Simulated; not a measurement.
**Stack of 1T-NiS2 under honeycomb ZnO, shifted by a third of the diagonal in a perpendicular field**

What dipole does a perpendicular field induce in the stack of 1T-NiS2 under honeycomb ZnO, shifted by a third of the diagonal, and does the gap follow? A positive field points along +c.

Program: an electronic-structure code. Level of theory: plane-wave DFT, PBE-D3(BJ), built-in PAW. Results are calculated unless marked as measured.

Most raw output is cut from this account.

## (1) Starting point

The cell holds 5 atoms: 2 S, 1 Ni, 1 O and 1 Zn. Cell: a = 3.320 Å, b = 3.320 Å, c = 40.987 Å, α = 90.0°, β = 90.0°, γ = 120.0°. Regions: layer 1: 1T-NiS2, 3 atoms (2 S and 1 Ni); layer 2: honeycomb ZnO, 2 atoms (1 O and 1 Zn). Vacuum lies along c.

## (2) Relaxation

The starting cell is a guess, so the in-plane lattice and the atoms are relaxed first, with the slab cut off from its images along the normal.

The input, input.yaml:

```yaml
crystal:
  lattice:
    - [3.32, 0.0, 0.0]
    - [-1.66, 2.8752043406, 0.0]
    - [0.0, 0.0, 40.9874127383]
  atoms:
    - { symbol: S, position: [0.6666666667, 0.3333333333, 0.4391592149] }
    - { symbol: Ni, position: [0.0, 0.0, 0.4640133421] }
    - { symbol: S, position: [0.3333333333, 0.6666666667, 0.4888674693] }
    - { symbol: O, position: [0.0, 0.0, 0.5608407851] }
    - { symbol: Zn, position: [0.6666666667, 0.3333333333, 0.5608407851] }
  periodic: [true, true, false]
kpoints:
  mp_grid: { grid: [12, 12, 1] }
hamiltonian:
  xc: pbe
  dispersion: d3bj
scf:
  occupations: { method: fermi_dirac, width: 0.05 }
  convergence: { dr2_threshold: 1.0e-09 }
relax:
  f_tol: 0.004
  max_steps: 90
  cell: {}
output:
  write_potential: true
  write_density: true
  volumetric_format: npy
```

Launch:

```sh
$ dft run input.yaml --threads 2 --pin off --max-ram 3072MiB --backend cpu --events-out ev --progress --plain --runs-dir out
```

The job ended after 3.3 min (2 threads of Intel Xeon at 2.50GHz (Skylake/Cascade Lake), shared host; peak memory 0.71 GiB).

This run has no spin polarisation, although Ni can carry a moment.

Relaxation path:

```tsv
step	energy less that of the first step (eV)	largest force component (eV/Å)	volume (Å³)
1	0.0000	2.2171	391.25
2	-0.3026	0.6191	385.64
3	-0.3467	0.0629	384.49
4	-0.3475	0.0305	384.59
5	-0.3476	0.0113	384.83
6	-0.3476	0.0032	385.16
7*	-0.3461	0.0031	385.16
```

Relaxation steps marked * repeat the geometry before them on a plane-wave basis chosen anew for their cell, so energy and pressure can jump there.

Forces are held to the 6 operations that the run works with; a distortion that breaks them can't arise in this run.

```tsv
cell as run	before	after	change
a (Å)	3.320	3.294	-0.8 %
b (Å)	3.320	3.294	-0.8 %
```

The atoms that moved most (Å, along periodic axes as changes of fractional coordinates times the final cell, across vacuum about the mean position):

```tsv
atom	dx	dy	dz	length
S1	0.000	0.000	-0.194	0.194
S3	0.000	0.000	0.147	0.147
O4	0.000	0.000	0.066	0.066
Ni2	0.000	0.000	-0.022	0.022
```

The relaxed structure:

```cif
data_structure
_symmetry_space_group_name_H-M 'P 1'
_symmetry_Int_Tables_number 1
_cell_length_a 3.2940
_cell_length_b 3.2940
_cell_length_c 40.9874
_cell_angle_alpha 90.000
_cell_angle_beta 90.000
_cell_angle_gamma 120.000
_cell_volume 385.16
loop_
_atom_site_label
_atom_site_type_symbol
_atom_site_fract_x
_atom_site_fract_y
_atom_site_fract_z
_atom_site_occupancy
S1 S 0.66667 0.33333 0.43442 1
Ni2 Ni 0.00000 0.00000 0.46348 1
S3 S 0.33333 0.66667 0.49245 1
O4 O 0.00000 0.00000 0.56244 1
Zn5 Zn 0.66667 0.33333 0.56093 1
```

This step gave:

* energy at zero smearing: -11532.0688 eV

The lattice constant a goes from 3.320 to 3.294 Å.

## (3) Atoms held, field 0, start network

A sawtooth potential applies the field, turning back in the middle of the vacuum. With the dipole correction the typed value is the field outside the slab. The induced dipole is small, so the SCF threshold is tight.

The cell differs from the one that the last finished run ended in (c 40.987 → 23.247 Å).

The input, input.yaml:

```yaml
crystal:
  lattice:
    - [3.2940312616, 0.0, 0.0]
    - [-1.6470156308, 2.8527147534, 0.0]
    - [0.0, 0.0, 23.2471258779]
  atoms:
    - { symbol: S, position: [0.6666666667, 0.3333333333, 0.3871446323] }
    - { symbol: Ni, position: [0.0, 0.0, 0.4383766251] }
    - { symbol: S, position: [0.3333333333, 0.6666666667, 0.4894503493] }
    - { symbol: O, position: [0.0, 0.0, 0.6128553677] }
    - { symbol: Zn, position: [0.6666666667, 0.3333333333, 0.610191347] }
kpoints:
  mp_grid: { grid: [18, 18, 1] }
  band_path:
    path: [[0, 0, 0], [0.5, 0, 0], [0.33333333, 0.33333333, 0], [0, 0, 0]]
    npoints: 16
hamiltonian:
  xc: pbe
  dispersion: d3bj
scf:
  occupations: { method: fermi_dirac, width: 0.02585 }
  convergence: { dr2_threshold: 1.0e-10 }
efield:
  axis: 3
  dipole_correction: true
  ramp_position: 0.97
  ramp_width: 0.06
  amplitude: 0
output:
  dos: { projected: true, e_range: [-6, 5] }
  write_potential: true
  write_density: true
  volumetric_format: npy
  elf: true
```

It took 60 s on 2 threads; peak memory 0.62 GiB; 1.8 min of CPU time.

This step gave:

* dipole along the normal: 0.004245 e·Å
* gap along the path: 0.2856 eV
* smallest direct gap along the path: 0.9526 eV
* step between the vacuum levels: -0.08177 eV
* ionisation energy, upper face: 5.457 eV
* electron affinity, upper face: 5.171 eV
* ionisation energy, lower face: 5.539 eV
* gap, the smaller of path and mesh: 0.2856 eV

Running mean over a fixed 2.8 Å (it still follows the layers) of the planar mean; the ramp of the sawtooth is left out. Table of electron's electrostatic potential energy less the Fermi level by z:

```tsv
z (Å)	electron's electrostatic potential energy less the Fermi level (eV)
3	5.41
4	5.41
5	5.40
6	5.37
7	4.58
8	0.283
9	-5.37
10	-9.08
11	-7.39
12	-2.21
13	-2.02
14	-2.68
15	-1.77
16	3.77
17	5.26
18	5.32
19	5.33
20	5.33
```

The density of states has structure finer than the step of the table below, so its rows give means over 0.25 eV, whole bins alone (the curve runs from -6 to 2.13 eV). Peaks (eV: height): -5.500: 17.0, -5.040: 16.0, -4.900: 38.7, -4.810: 22.7, -4.730: 20.0, -2.420: 14.9, -1.010: 11.9.

Table of density of states by energy, zero at the Fermi level of the run, which the smearing sets inside the gap; means over each step:

```tsv
energy (eV)	density of states (states/eV a cell)
-5.75	4.15
-5.50	8.05
-5.25	9.39
-5.00	13.7
-4.75	10.4
-4.50	5.78
-4.25	2.70
-4.00	4.92
-3.75	3.97
-3.50	3.80
-3.25	3.97
-3.00	3.76
-2.75	2.72
-2.50	9.18
-2.25	4.16
-2.00	7.26
-1.75	5.70
-1.50	4.05
-1.25	3.91
-1.00	7.16
-0.75	2.61
-0.50	2.29
-0.25	0.800
0.00	5.3e-4
0.25	1.88
0.50	3.34
0.75	2.73
1.00	4.37
1.25	2.98
1.50	0.669
1.75	0
```

Projected DOS per atom over height of the atomic layer and energy from the Fermi level. Layers: S Ni S ZnO from below.

Values in states/eV, 22 rows by 4 columns, each cell a mean:
```
0.00 0.00 0.00 0.00
0.11 0.08 0.10 0.00
0.93 0.69 0.88 0.01
1.31 1.19 1.26 0.03
0.97 0.99 0.98 0.05
0.29 0.32 0.27 0.01
0.11 0.01 0.12 0.23
0.65 0.16 0.71 0.42
0.85 0.57 0.75 1.75
0.70 0.90 0.59 0.79
0.78 1.88 0.72 0.92
0.92 2.48 0.81 0.84
0.60 4.82 0.67 0.71
0.37 1.18 0.38 0.52
0.51 1.90 0.48 0.50
0.54 1.30 0.48 0.54
0.89 1.71 0.87 0.66
0.83 2.08 0.84 0.27
0.74 1.70 0.68 3.16
1.10 0.96 0.88 3.53
1.12 0.96 1.45 2.72
0.48 0.42 0.63 1.62
```
Columns: height of the atomic layer (Å) from 9 to 14.2 (not evenly spaced); rows upwards: energy from the Fermi level (eV) from -5.96 to 2.14.

Electronic bands along the path, in eV, zero at the Fermi level of the run, which the smearing sets inside the gap:

```tsv
point	band 21	band 22	band 23	band 24	band 25	band 26	band 27	band 28
Γ	-0.29	-0.29	-0.13	-0.13	1.59	1.59	2.19	4.90
halfway	-1.44	-1.11	-0.97	-0.87	0.32	1.34	4.02	5.57
M	-2.32	-2.19	-1.94	-1.02	0.98	1.33	4.45	6.07
halfway	-2.53	-1.99	-1.77	-0.93	0.54	0.88	5.34	6.72
K	-2.63	-1.80	-1.79	-0.83	0.40	0.45	6.10	6.54
halfway	-1.73	-1.43	-1.39	-0.73	0.49	0.81	4.51	5.90
Γ	-0.29	-0.29	-0.13	-0.13	1.59	1.59	2.19	4.90
```

Electrostatic potential energy in the ca plane at fractional y = 0.333, with atoms of S and Zn within 0.2 Å of it. With pseudopotentials it is smooth inside the atoms' cores, unlike the true potential.

Ten even steps from '0' (-36 eV) to '9' (5 eV), each cell a mean:
```
99999999999999999986447888889999875468999999
99999999999999999961003789999999730026999999
99999999999999999840101689999998610005899999
99999999999999999950001789999999720015899999
99999999999999999974125889999999852247999999
99999999999999999998778888888999987789999999
99999999999999999999988777778999999999999999
99999999999999999999988767767899999999999999
99999999999999999999888777778999998899999999
```
Columns run along c (16.0 Å, from fractional 0.07 to 0.76 of the cell; values clipped at the 3rd and 97th percentile), rows up along a (3.3 Å). Atoms in or near the plane, at fractional coordinates: S at (0.39, 0.67), Zn at (0.61, 0.67).

ELF in the ca plane at fractional y = 0.333, with atoms of S and Zn within 0.2 Å of it. It is the smooth field of the valence electrons, not physical close to the nuclei.

Ten even steps from '0' (0.00) to '9' (0.93), each cell a mean:
```
00146888885223443100111111000000000000000000
01368996677311110001100011100000000000000000
02479993157310000001100011100000000000000000
01479994367310000001100011100000000000000000
01257998886212221001110111000000000000000000
00024677763225664200112211000000000000000000
00000123321137887300234432100000000000000000
00000011211237887400245532100000000000000000
00002345542136776300123321000000000000000000
```
Columns run along c (16.0 Å, from fractional 0.27 to 0.96 of the cell), rows up along a (3.3 Å). Atoms in or near the plane, at fractional coordinates: S at (0.39, 0.67), Zn at (0.61, 0.67).

Valence density in the ca plane at fractional y = 0.333, with atoms of S and Zn within 0.2 Å of it. It is the smooth field of the valence electrons, not physical close to the nuclei.

Ten steps, logarithmic in the rise over the least value, from '0' (0 e/Å³) to '9' (30 e/Å³), each cell a mean:
```
00000000012222111110000012221000000000000000
00000000023333210000000125641000000000000000
00000000123223210000000148972000000000000000
00000000123223210000000137862000000000000000
00000000012332211000000013431000000000000000
00000000001222111111000011110000000000000000
00000000000111122221100001110000000000000000
00000000000011122222100001110000000000000000
00000000000111111211100001110000000000000000
```
Columns run along c (16.0 Å, from fractional 0.21 to 0.89 of the cell), rows up along a (3.3 Å). Atoms in or near the plane, at fractional coordinates: S at (0.39, 0.67), Zn at (0.61, 0.67).

The gap is 0.29 eV, with the valence edge 5.46 eV and the conduction edge 5.17 eV under the upper vacuum level.

## (4) Atoms held, field 0.1 V/Å

input.yaml: that of step 3 with these lines changed.

```diff
@@ -25,7 +25,6 @@
   dipole_correction: true
-  ramp_position: 0.97
-  ramp_width: 0.06
-  amplitude: 0
+  ramp_position: 0.9509
+  ramp_width: 0.1029
+  amplitude: 0.1
 output:
-  dos: { projected: true, e_range: [-6, 5] }
   write_potential: true
@@ -33,2 +32 @@
   volumetric_format: npy
-  elf: true
```

It took 58 s on 2 threads; peak memory 0.61 GiB.

The dipole is 0.0404 e·Å, 0.0361 e·Å from its value without field, and the gap 0.242 eV.

## (5) Single point, field -0.1 V/Å

input.yaml: that of step 4 with these lines changed.

```diff
@@ -27,3 +27,3 @@
   ramp_width: 0.1029
-  amplitude: 0.1
+  amplitude: -0.1
 output:
```

Elapsed: 59 s, on 2 threads; peak memory 0.61 GiB.

The dipole is -0.0317 e·Å, -0.0360 e·Å from its value without field, and the gap 0.331 eV.

## (6) Response, atoms held

This step: plane-wave DFT, PBE-D3(BJ), built-in PAW; response to a field along the normal, atoms held.

The dipoles give the slope, and the difference of two potentials shows where the field is screened.

This step gave:

```yaml
equivalent_conductor_thickness_p_eps_0ae: 6.941 Å
distance_between_the_outer_atoms: 5.247 Å
```

Dipole of the cell against applied field:

```tsv
applied field (V/Å)	dipole of the cell (e·Å)
-0.1000	-0.0317
0.0000	0.00425
0.1000	0.0403
```

Local field over the applied field, running mean. From the potentials at -0.1 and 0.1 V/Å; running mean over 2.8 Å. Table of local field over applied field by z:

z (Å), local field over applied field and a bar:
```
     4.07      0.999 ##############################
     4.50      0.998 ##############################
     4.94      0.996 ##############################
     5.23      0.992 ##############################
     5.67      0.980 #############################
     6.10      0.953 #############################
     6.54      0.897 ###########################
     6.97      0.801 ########################
     7.26      0.718 #####################
     7.70      0.580 #################
     8.14      0.434 #############
     8.57      0.292 ########
     9.01      0.168 #####
     9.44      0.078 ##
     9.73      0.042 #
    10.17      0.019 
    10.61      0.023 
    11.04      0.052 #
    11.48      0.094 ##
    11.77      0.119 ###
    12.20      0.143 ####
    12.64      0.153 ####
    13.08      0.161 ####
    13.51      0.166 ####
    13.80      0.182 #####
    14.24      0.238 #######
    14.67      0.328 #########
    15.11      0.452 #############
    15.55      0.590 #################
    15.98      0.728 ######################
    16.27      0.814 ########################
    16.71      0.909 ###########################
    17.14      0.960 #############################
    17.58      0.983 ##############################
    18.02      0.993 ##############################
    18.31      0.997 ##############################
    18.74      0.999 ##############################
    19.18      1.000 ##############################
```

Electrons, planar mean, per unit field. Induced electron density against z:

```tsv
z (Å)	induced electron density (e/Å³ per V/Å)
4.07	2.2e-6
4.50	5.8e-6
4.94	1.6e-5
5.23	3.0e-5
5.67	7.6e-5
6.10	1.9e-4
6.54	4.4e-4
6.97	9.9e-4
7.26	0.00164
7.70	0.00297
8.14	0.00354
8.57	0.00181
9.01	9.5e-4
9.44	5.9e-4
9.73	-1.3e-4
10.17	7.0e-5
10.61	4.0e-5
11.04	-3.8e-4
11.48	-6.8e-4
11.77	-0.00102
12.20	-0.00131
12.64	-3.3e-4
13.08	0.00109
13.51	0.00155
13.80	1.2e-4
14.24	1.4e-4
14.67	-0.00205
15.11	-0.00412
15.55	-0.00289
15.98	-0.00148
16.27	-8.8e-4
16.71	-3.8e-4
17.14	-1.6e-4
17.58	-6.1e-5
18.02	-2.2e-5
18.31	-1.1e-5
18.74	-4.1e-6
19.18	-1.4e-6
```

The smaller of the gaps on the path and on the k-mesh, counted as 0 under 0.03 eV. Gap against applied field:

```tsv
applied field (V/Å)	gap (eV)
-0.1000	0.331
0.0000	0.286
0.1000	0.242
```

By hand: between -0.1 and 0.1 V/Å the dipole changes by 0.07209 e·Å, a slope of 0.3604 e·Å²/V. A perfect conductor of thickness t has p = ε₀AEt, so t = 180.95 × 0.3604 / 9.397 = 6.94 Å (e/ε₀ = 180.95 V·Å, A in Å²).

The induced dipole is that of a conductor 6.94 Å thick.

## (7) Results

- gap without field: 0.286 eV
- ionisation energy, upper face: 5.46 eV
- electron affinity, upper face: 5.17 eV
- step between the vacuum levels: -0.0818 eV
- equivalent conductor thickness, atoms held: 6.94 Å

The induced dipole equals that of a perfect conductor 6.94 Å thick, while the outer atoms lie 5.25 Å apart; an out-of-plane ε follows only once a thickness t is chosen, by 1 − 1/ε = 6.94 Å / t. The two faces differ: the vacuum level above lies 0.08 eV lower than the one below. The gap goes from 0.29 eV to 0.33 eV at -0.1 V/Å. Semilocal functionals give gaps that are too small, and excitons are not included. The main runs have no spin polarisation; a magnetic state could lie lower and would change these results.

[Logs are printed without paths, hosts, clocks, repeated set-up lines and the standing remarks that a program may print on its own settings, such as how far it seeks lower states.]

[Hosts, paths, dates, database ids (printed as entryN), source tags and the programs' standing remarks are cut or masked in the printed files.]

[Maps of the electrostatic potential energy from the program leave out the sawtooth potential of an applied field or a dipole correction, so their vacuum need not be flat; planar profiles and work functions include it.]
